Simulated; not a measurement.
# A breaking trace: C2, between Cu (111) faces with pyramids, part 2 of 2

When does the contact break, and what does it conduct before?

DFT PBE, plane waves, PAW; relaxation of a junction, electrodes held but for their tips (the session's first sound run).

So far, conductance of the junction (G₀): step 3 (transmission, displacement 0 Å) 0.329; step 5 (displacement 0.3 Å) 0.355; step 7 (displacement 0.6 Å) 0.363.

### 8. Relaxing the junction, displacement 0.9 Å

This step: DFT PBE, plane waves, PAW; relaxation of a junction, electrodes held but for their tips.

The electrodes are moved to a displacement of 0.9 Å, starting from the last relaxed geometry, with the added length put in thirds behind each tip atom and into one gap between the tips; the free atoms then relax.

The cell differs from the one that the last finished run ended in (c 24.371 → 24.671 Å).

File input.yaml:

```yaml
crystal:
  lattice:
    - [7.7003928471, 0.0, 0.0]
    - [3.8501964236, 6.6687358247, 0.0]
    - [0.0, 0.0, 24.6706238876]
  atoms:
    - { symbol: Cu, position: [0.722222222, 0.722222222, 0.0] }
    - { symbol: Cu, position: [0.722222222, 0.055555556, 0.0] }
    - { symbol: Cu, position: [0.722222222, 0.388888889, 0.0] }
    - { symbol: Cu, position: [0.055555556, 0.722222222, 0.0] }
    - { symbol: Cu, position: [0.055555556, 0.055555556, 0.0] }
    - { symbol: Cu, position: [0.055555556, 0.388888889, 0.0] }
    - { symbol: Cu, position: [0.388888889, 0.722222222, 0.0] }
    - { symbol: Cu, position: [0.388888889, 0.055555556, 0.0] }
[... 52 atom lines left out ...]
    - { symbol: Cu, position: [0.944444444, 0.277777778, 0.915049514] }
    - { symbol: Cu, position: [0.277777778, 0.611111111, 0.915049514] }
    - { symbol: Cu, position: [0.277777778, 0.944444444, 0.915049514] }
    - { symbol: Cu, position: [0.277777778, 0.277777778, 0.915049514] }
kpoints:
  mp_grid: { grid: [2, 2, 1] }
scf:
  occupations: { method: fermi_dirac, width: 0.1 }
hamiltonian:
  xc: pbe
relax:
  constraints:
    - { sites: [0, 1, 2, 3, 4, 5, 6, 7, 8, 9, 10, 11, 12, 13, 14, 15, 16, 17, 18, 19, 20, 21, 22, 23, 24, 25, 26, 37, 38, 39, 40, 41, 42, 43, 44, 45, 46, 47, 48, 49, 50, 51, 52, 53, 54, 55, 56, 57, 58, 59, 60, 61, 62, 63] }
  f_tol: 0.05
  max_steps: 45
```

Run with:

```sh
> dft run input.yaml --threads 16 --pin off --max-ram 61440MiB --backend cuda --events-out ev --progress --plain --runs-dir out --max-vram 78GiB
```

Wall time 6.9 s (1 × NVIDIA GB200 with 16 threads of Arm Neoverse V2, shared host); peak memory 1.5 GiB.

Relaxation path:

```
step  energy less that of the first step (eV)  largest force component (eV/Å)
   1                                   0.0000                          4.9934
   2                                  -0.2508                          1.6720
   3                                  -0.2722                          0.4229
   4                                  -0.2736                          0.0206
   5                                  -0.2736                          0.0214
```

The run keeps the 12 symmetry operations that it works with, so distortions that break them were not tested.

The atoms that moved most (Å):

```csv
atom,dx,dy,dz,length
C32,0.000,0.000,0.049,0.049
C33,0.000,0.000,-0.049,0.049
Cu31,0.000,0.000,0.044,0.044
Cu34,0.000,0.000,-0.044,0.044
Cu29,-0.002,0.001,0.009,0.009
Cu30,0.000,-0.003,0.009,0.009
Cu28,0.002,0.001,0.009,0.009
Cu37,0.000,0.003,-0.009,0.009
```

The largest force component on a free atom ends at 0.021 eV/Å, under the limit of 0.05. The apex atoms end 5.09 Å apart, and their nearest bridge atoms lie at 1.91 Å (Cu–C) and 1.91 Å (Cu–C).

### 9. Transmission between the leads, displacement 0.9 Å

This step: DFT PBE, plane waves, PAW; transmission of a junction between electrodes.

File input.yaml:

```yaml
crystal:
  lattice:
    - [7.7003928471, 0.0, 0.0]
    - [3.8501964236, 6.6687358247, 0.0]
    - [0.0, 0.0, 24.6706238876]
  atoms:
    - { symbol: Cu, position: [0.722222222, 0.722222222, 1.0e-10] }
    - { symbol: Cu, position: [0.722222222, 0.055555556, 1.0e-10] }
    - { symbol: Cu, position: [0.722222222, 0.388888889, 1.0e-10] }
    - { symbol: Cu, position: [0.055555556, 0.722222222, 1.0e-10] }
    - { symbol: Cu, position: [0.0555555557, 0.0555555557, 1.0e-10] }
    - { symbol: Cu, position: [0.0555555557, 0.3888888887, 1.0e-10] }
    - { symbol: Cu, position: [0.388888889, 0.722222222, 1.0e-10] }
    - { symbol: Cu, position: [0.3888888887, 0.0555555557, 1.0e-10] }
[... 52 atom lines left out ...]
    - { symbol: Cu, position: [0.944444444, 0.277777778, 0.9150495141] }
    - { symbol: Cu, position: [0.277777778, 0.611111111, 0.9150495141] }
    - { symbol: Cu, position: [0.277777778, 0.944444444, 0.9150495141] }
    - { symbol: Cu, position: [0.277777778, 0.277777778, 0.9150495141] }
kpoints:
  mp_grid: { grid: [4, 4, 1] }
scf:
  occupations: { method: fermi_dirac, width: 0.1 }
hamiltonian:
  xc: pbe
output:
  transmission:
    leads: [[55, 0]]
    e_range: [-0.42, 0.42]
    de: 0.035
    kmesh: [4, 4]
  write_potential: true
  write_density: true
  volumetric_format: npy
```

It took 48 s on 1 × NVIDIA GB200 with 16 threads; peak memory 5 GiB; 4.3 min of CPU time.

Transmission, one spin against energy, zero at the Fermi level:

energy (eV), transmission, one spin and a bar:
```
   -0.420       0.36 ####
   -0.385       0.51 ######
   -0.350       1.03 ##############
   -0.315       2.13 ##############################
   -0.280       1.07 ##############
   -0.245       0.54 ######
   -0.210       0.37 ####
   -0.175       0.29 ###
   -0.140       0.24 ##
   -0.105       0.22 ##
   -0.070       0.25 ##
   -0.035       0.31 ###
    0.000       0.37 ####
    0.035       0.40 ####
    0.070       0.40 ####
    0.105       0.37 ####
    0.140       0.32 ###
    0.175       0.27 ##
    0.210       0.23 ##
    0.245       0.19 #
    0.280       0.16 #
    0.315       0.14 #
    0.350       0.13 
    0.385       0.11 
    0.420       0.11
```

The conductance is 0.352 G₀. The conductance is 0.97 times that of the last run that gave one. The lead's Hamiltonian steps by 32.1 meV, which the program calls too much for a lead. The largest term of the program's error estimate is 54 %, from the k-mesh.

### 10. Relaxation of the scattering region, displacement 1.3 Å

This step: DFT PBE, plane waves, PAW; relaxation of a junction, electrodes held but for their tips.

The electrodes are moved to a displacement of 1.3 Å, starting from the last relaxed geometry, with the added length put in thirds behind each tip atom and into one gap between the tips; the free atoms then relax.

The cell differs from the one that the last finished run ended in (c 24.671 → 25.071 Å).

File input.yaml:

```yaml
crystal:
  lattice:
    - [7.7003928471, 0.0, 0.0]
    - [3.8501964236, 6.6687358247, 0.0]
    - [0.0, 0.0, 25.0706238876]
  atoms:
    - { symbol: Cu, position: [0.722222222, 0.722222222, 0.0] }
    - { symbol: Cu, position: [0.722222222, 0.055555556, 0.0] }
    - { symbol: Cu, position: [0.722222222, 0.388888889, 0.0] }
    - { symbol: Cu, position: [0.055555556, 0.722222222, 0.0] }
    - { symbol: Cu, position: [0.055555556, 0.055555556, 0.0] }
    - { symbol: Cu, position: [0.055555556, 0.388888889, 0.0] }
    - { symbol: Cu, position: [0.388888889, 0.722222222, 0.0] }
    - { symbol: Cu, position: [0.388888889, 0.055555556, 0.0] }
[... 52 atom lines left out ...]
    - { symbol: Cu, position: [0.944444444, 0.277777778, 0.916404893] }
    - { symbol: Cu, position: [0.277777778, 0.611111111, 0.916404893] }
    - { symbol: Cu, position: [0.277777778, 0.944444444, 0.916404893] }
    - { symbol: Cu, position: [0.277777778, 0.277777778, 0.916404893] }
kpoints:
  mp_grid: { grid: [2, 2, 1] }
scf:
  occupations: { method: fermi_dirac, width: 0.1 }
hamiltonian:
  xc: pbe
relax:
  constraints:
    - { sites: [0, 1, 2, 3, 4, 5, 6, 7, 8, 9, 10, 11, 12, 13, 14, 15, 16, 17, 18, 19, 20, 21, 22, 23, 24, 25, 26, 37, 38, 39, 40, 41, 42, 43, 44, 45, 46, 47, 48, 49, 50, 51, 52, 53, 54, 55, 56, 57, 58, 59, 60, 61, 62, 63] }
  f_tol: 0.05
  max_steps: 45
```

It took 8.5 s on 1 × NVIDIA GB200 with 16 threads; peak memory 1.6 GiB; 18 s of CPU time.

The largest force component on a free atom ends at 0.007 eV/Å, under the limit of 0.05. The apex atoms end 5.06 Å apart, and their nearest bridge atoms lie at 1.90 Å (Cu–C) and 1.90 Å (Cu–C).

### 11. The open system, displacement 1.3 Å

This step: DFT PBE, plane waves, PAW; transmission of a junction between electrodes.

File input.yaml:

```yaml
crystal:
  lattice:
    - [7.7003928471, 0.0, 0.0]
    - [3.8501964236, 6.6687358247, 0.0]
    - [0.0, 0.0, 25.0706238876]
  atoms:
    - { symbol: Cu, position: [0.722222222, 0.722222222, 0.0] }
    - { symbol: Cu, position: [0.722222222, 0.055555556, 0.0] }
    - { symbol: Cu, position: [0.722222222, 0.388888889, 0.0] }
    - { symbol: Cu, position: [0.055555556, 0.722222222, 0.0] }
    - { symbol: Cu, position: [0.0555555557, 0.0555555557, 0.0] }
    - { symbol: Cu, position: [0.0555555557, 0.3888888887, 0.0] }
    - { symbol: Cu, position: [0.388888889, 0.722222222, 0.0] }
    - { symbol: Cu, position: [0.3888888887, 0.0555555557, 0.0] }
[... 52 atom lines left out ...]
    - { symbol: Cu, position: [0.944444444, 0.277777778, 0.916404893] }
    - { symbol: Cu, position: [0.277777778, 0.611111111, 0.916404893] }
    - { symbol: Cu, position: [0.277777778, 0.944444444, 0.916404893] }
    - { symbol: Cu, position: [0.277777778, 0.277777778, 0.916404893] }
kpoints:
  mp_grid: { grid: [4, 4, 1] }
scf:
  occupations: { method: fermi_dirac, width: 0.1 }
hamiltonian:
  xc: pbe
output:
  transmission:
    leads: [[55, 0]]
    e_range: [-0.42, 0.42]
    de: 0.035
    kmesh: [4, 4]
  write_potential: true
  write_density: true
  volumetric_format: npy
```

Wall time 37 s (1 × NVIDIA GB200 with 16 threads); peak memory 5 GiB.

Table of transmission, one spin by energy, zero at the Fermi level:

```
energy (eV)  transmission, one spin
     -0.420                   0.228
     -0.385                   0.246
     -0.350                   0.347
     -0.315                   0.800
     -0.280                    2.08
     -0.245                   0.709
     -0.210                   0.363
     -0.175                   0.252
     -0.140                   0.200
     -0.105                   0.183
     -0.070                   0.195
     -0.035                   0.232
      0.000                   0.290
      0.035                   0.344
      0.070                   0.361
      0.105                   0.349
      0.140                   0.311
      0.175                   0.267
      0.210                   0.223
      0.245                   0.185
      0.280                   0.157
      0.315                   0.134
      0.350                   0.119
      0.385                   0.106
      0.420                  0.0971
```

The conductance is 0.287 G₀. The conductance is 0.82 times that of the last run that gave one. The lead's Hamiltonian steps by 32.2 meV, which the program calls too much for a lead. The largest term of the program's error estimate is 43 %, from the steps of its leads' Hamiltonians or their offsets.

### 12. Relaxing the junction, displacement 1.8 Å

This step: DFT PBE, plane waves, PAW; relaxation of a junction, electrodes held but for their tips.

The electrodes are moved to a displacement of 1.8 Å, starting from the last relaxed geometry, with the added length put in thirds behind each tip atom and into one gap between the tips; the free atoms then relax.

The cell differs from the one that the last finished run ended in (c 25.071 → 25.571 Å).

File input.yaml:

```yaml
crystal:
  lattice:
    - [7.7003928471, 0.0, 0.0]
    - [3.8501964236, 6.6687358247, 0.0]
    - [0.0, 0.0, 25.5706238876]
  atoms:
    - { symbol: Cu, position: [0.722222222, 0.722222222, 0.0] }
    - { symbol: Cu, position: [0.722222222, 0.055555556, 0.0] }
    - { symbol: Cu, position: [0.722222222, 0.388888889, 0.0] }
    - { symbol: Cu, position: [0.055555556, 0.722222222, 0.0] }
    - { symbol: Cu, position: [0.055555556, 0.055555556, 0.0] }
    - { symbol: Cu, position: [0.055555556, 0.388888889, 0.0] }
    - { symbol: Cu, position: [0.388888889, 0.722222222, 0.0] }
    - { symbol: Cu, position: [0.388888889, 0.055555556, 0.0] }
[... 52 atom lines left out ...]
    - { symbol: Cu, position: [0.944444444, 0.277777778, 0.918039486] }
    - { symbol: Cu, position: [0.277777778, 0.611111111, 0.918039486] }
    - { symbol: Cu, position: [0.277777778, 0.944444444, 0.918039486] }
    - { symbol: Cu, position: [0.277777778, 0.277777778, 0.918039486] }
kpoints:
  mp_grid: { grid: [2, 2, 1] }
scf:
  occupations: { method: fermi_dirac, width: 0.1 }
hamiltonian:
  xc: pbe
relax:
  constraints:
    - { sites: [0, 1, 2, 3, 4, 5, 6, 7, 8, 9, 10, 11, 12, 13, 14, 15, 16, 17, 18, 19, 20, 21, 22, 23, 24, 25, 26, 37, 38, 39, 40, 41, 42, 43, 44, 45, 46, 47, 48, 49, 50, 51, 52, 53, 54, 55, 56, 57, 58, 59, 60, 61, 62, 63] }
  f_tol: 0.05
  max_steps: 45
```

It took 7.4 s on 1 × NVIDIA GB200 with 16 threads; peak memory 1.6 GiB; 18 s of CPU time.

The largest force component on a free atom ends at 0.006 eV/Å, under the limit of 0.05. The apex atoms end 4.98 Å apart, and their nearest bridge atoms lie at 1.86 Å (Cu–C) and 1.86 Å (Cu–C).

### 13. The series together

Times are for 1 × NVIDIA GB200 with 16 threads of Arm Neoverse V2, shared host. The runs compared:

```
no.  displacement (Å)  energy at zero smearing less the lowest (eV)   time  memory (GiB)
  1                 0                                             0  4.6 s           1.7
  2               0.3                                        0.3148  5.3 s           1.6
  3               0.6                                        0.7099  5.2 s           1.6
  4               0.9                                         1.151  6.9 s           1.5
  5               1.3                                         1.742  8.5 s           1.6
  6               1.8                                         2.377  7.4 s           1.6
```

### 14. Transmission between the leads, displacement 1.8 Å

This step: DFT PBE, plane waves, PAW; transmission of a junction between electrodes.

File input.yaml:

```yaml
crystal:
  lattice:
    - [7.7003928471, 0.0, 0.0]
    - [3.8501964236, 6.6687358247, 0.0]
    - [0.0, 0.0, 25.5706238876]
  atoms:
    - { symbol: Cu, position: [0.722222222, 0.722222222, -2.0e-10] }
    - { symbol: Cu, position: [0.722222222, 0.055555556, -2.0e-10] }
    - { symbol: Cu, position: [0.722222222, 0.388888889, -2.0e-10] }
    - { symbol: Cu, position: [0.055555556, 0.722222222, -2.0e-10] }
    - { symbol: Cu, position: [0.0555555557, 0.0555555557, -2.0e-10] }
    - { symbol: Cu, position: [0.0555555557, 0.3888888887, -2.0e-10] }
    - { symbol: Cu, position: [0.388888889, 0.722222222, -2.0e-10] }
    - { symbol: Cu, position: [0.3888888887, 0.0555555557, -2.0e-10] }
[... 52 atom lines left out ...]
    - { symbol: Cu, position: [0.944444444, 0.277777778, 0.9180394858] }
    - { symbol: Cu, position: [0.277777778, 0.611111111, 0.9180394858] }
    - { symbol: Cu, position: [0.277777778, 0.944444444, 0.9180394858] }
    - { symbol: Cu, position: [0.277777778, 0.277777778, 0.9180394858] }
kpoints:
  mp_grid: { grid: [4, 4, 1] }
scf:
  occupations: { method: fermi_dirac, width: 0.1 }
hamiltonian:
  xc: pbe
output:
  transmission:
    leads: [[55, 0]]
    e_range: [-0.42, 0.42]
    de: 0.035
    kmesh: [4, 4]
  write_potential: true
  write_density: true
  volumetric_format: npy
```

Elapsed: 37 s, on 1 × NVIDIA GB200 with 16 threads; peak memory 4.9 GiB; 3.9 min of CPU time.

Table of transmission, one spin by energy, zero at the Fermi level:

| energy (eV) | transmission, one spin |
| --- | --- |
| -0.420 | 0.117 |
| -0.385 | 0.113 |
| -0.350 | 0.129 |
| -0.315 | 0.221 |
| -0.280 | 1.02 |
| -0.245 | 0.702 |
| -0.210 | 0.217 |
| -0.175 | 0.145 |
| -0.140 | 0.124 |
| -0.105 | 0.118 |
| -0.070 | 0.122 |
| -0.035 | 0.134 |
| 0.000 | 0.158 |
| 0.035 | 0.197 |
| 0.070 | 0.242 |
| 0.105 | 0.272 |
| 0.140 | 0.278 |
| 0.175 | 0.263 |
| 0.210 | 0.236 |
| 0.245 | 0.204 |
| 0.280 | 0.175 |
| 0.315 | 0.149 |
| 0.350 | 0.129 |
| 0.385 | 0.113 |
| 0.420 | 0.101 |

The conductance is 0.168 G₀. The conductance is 0.58 times that of the last run that gave one. The lead's Hamiltonian steps by 32.2 meV, which the program calls too much for a lead. The largest term of the program's error estimate is 86 %, from the k-mesh.

### 15. Comparing the runs

Times are for 1 × NVIDIA GB200 with 16 threads of Arm Neoverse V2, shared host. The runs compared:

```
no.  displacement (Å)  conductance at 300 K (G₀)  time  memory (GiB)
  1                 0                     0.3290  38 s           4.9
  2               0.3                     0.3552  31 s           5.1
  3               0.6                     0.3628  40 s           4.9
  4               0.9                     0.3515  48 s           5.0
  5               1.3                     0.2871  37 s           5.0
  6               1.8                     0.1678  37 s           4.9
```

The runs together. The transmission by energy, zero at the Fermi level:

```csv
energy (eV),0,0.3,0.6,0.9,1.3,1.8
-0.420,1.53,1.66,0.637,0.365,0.228,0.117
-0.350,0.606,1.13,2.15,1.03,0.347,0.129
-0.315,0.458,0.676,1.24,2.13,0.800,0.221
-0.245,0.321,0.374,0.445,0.541,0.709,0.702
-0.175,0.263,0.280,0.289,0.287,0.252,0.145
-0.105,0.237,0.242,0.238,0.224,0.183,0.118
-0.070,0.258,0.268,0.265,0.248,0.195,0.122
0.000,0.334,0.366,0.378,0.367,0.290,0.158
0.070,0.384,0.405,0.406,0.398,0.361,0.242
0.105,0.375,0.385,0.384,0.371,0.349,0.272
0.175,0.327,0.312,0.291,0.273,0.267,0.263
0.245,0.264,0.237,0.211,0.192,0.185,0.204
0.315,0.212,0.183,0.160,0.142,0.134,0.149
0.350,0.193,0.165,0.143,0.127,0.119,0.129
0.420,0.161,0.137,0.119,0.106,0.0971,0.101
```

### 16. What came out

- conductance at 0 Å: 0.329 G₀
- conductance at 0.3 Å: 0.355 G₀
- conductance at 0.6 Å: 0.363 G₀
- conductance at 0.9 Å: 0.352 G₀
- conductance at 1.3 Å: 0.287 G₀
- conductance at 1.8 Å: 0.168 G₀
- largest mean force between two steps, from the relaxed energies: 2.37 nN

What this shows: Along the trace the conductance goes from 0.329 G₀ to 0.168 G₀, with a maximum of 0.363 G₀ on the way. The mean force, from the relaxations' energies at zero smearing, peaks at 2.37 nN between 0.9 and 1.3 Å, and it has not fallen to half of that by the last step, so the contact still bears load. From the first step to the last, the distance that grows most is that between a tip atom and the electrode behind it, from 2.55 to 3.33 Å. Only 10 atoms are free, and every relaxation keeps 12 symmetry operations or more, which bars some slips and sideways moves. On the relaxations' thin mesh such forces are good to some tenths of a nN. Each step is relaxed from the one before without thermal motion; a real trace also samples thermal rearrangements. Transport is coherent and elastic here: the atoms are frozen, so scattering by vibrations plays no part. In 6 runs the program finds the step of the lead's Hamiltonian too large, so longer leads may change the transmission. One term of the program's error estimate for a conductance, of a junction or of the perfect wire, reaches 86 % in this session.

[Logs are printed without paths, hosts, clocks, repeated set-up lines and the standing remarks that a program may print on its own settings, such as how far it seeks lower states.]

[Hosts, paths, dates, database ids (printed as entryN), source tags and the programs' standing remarks are cut or masked in the printed files.]
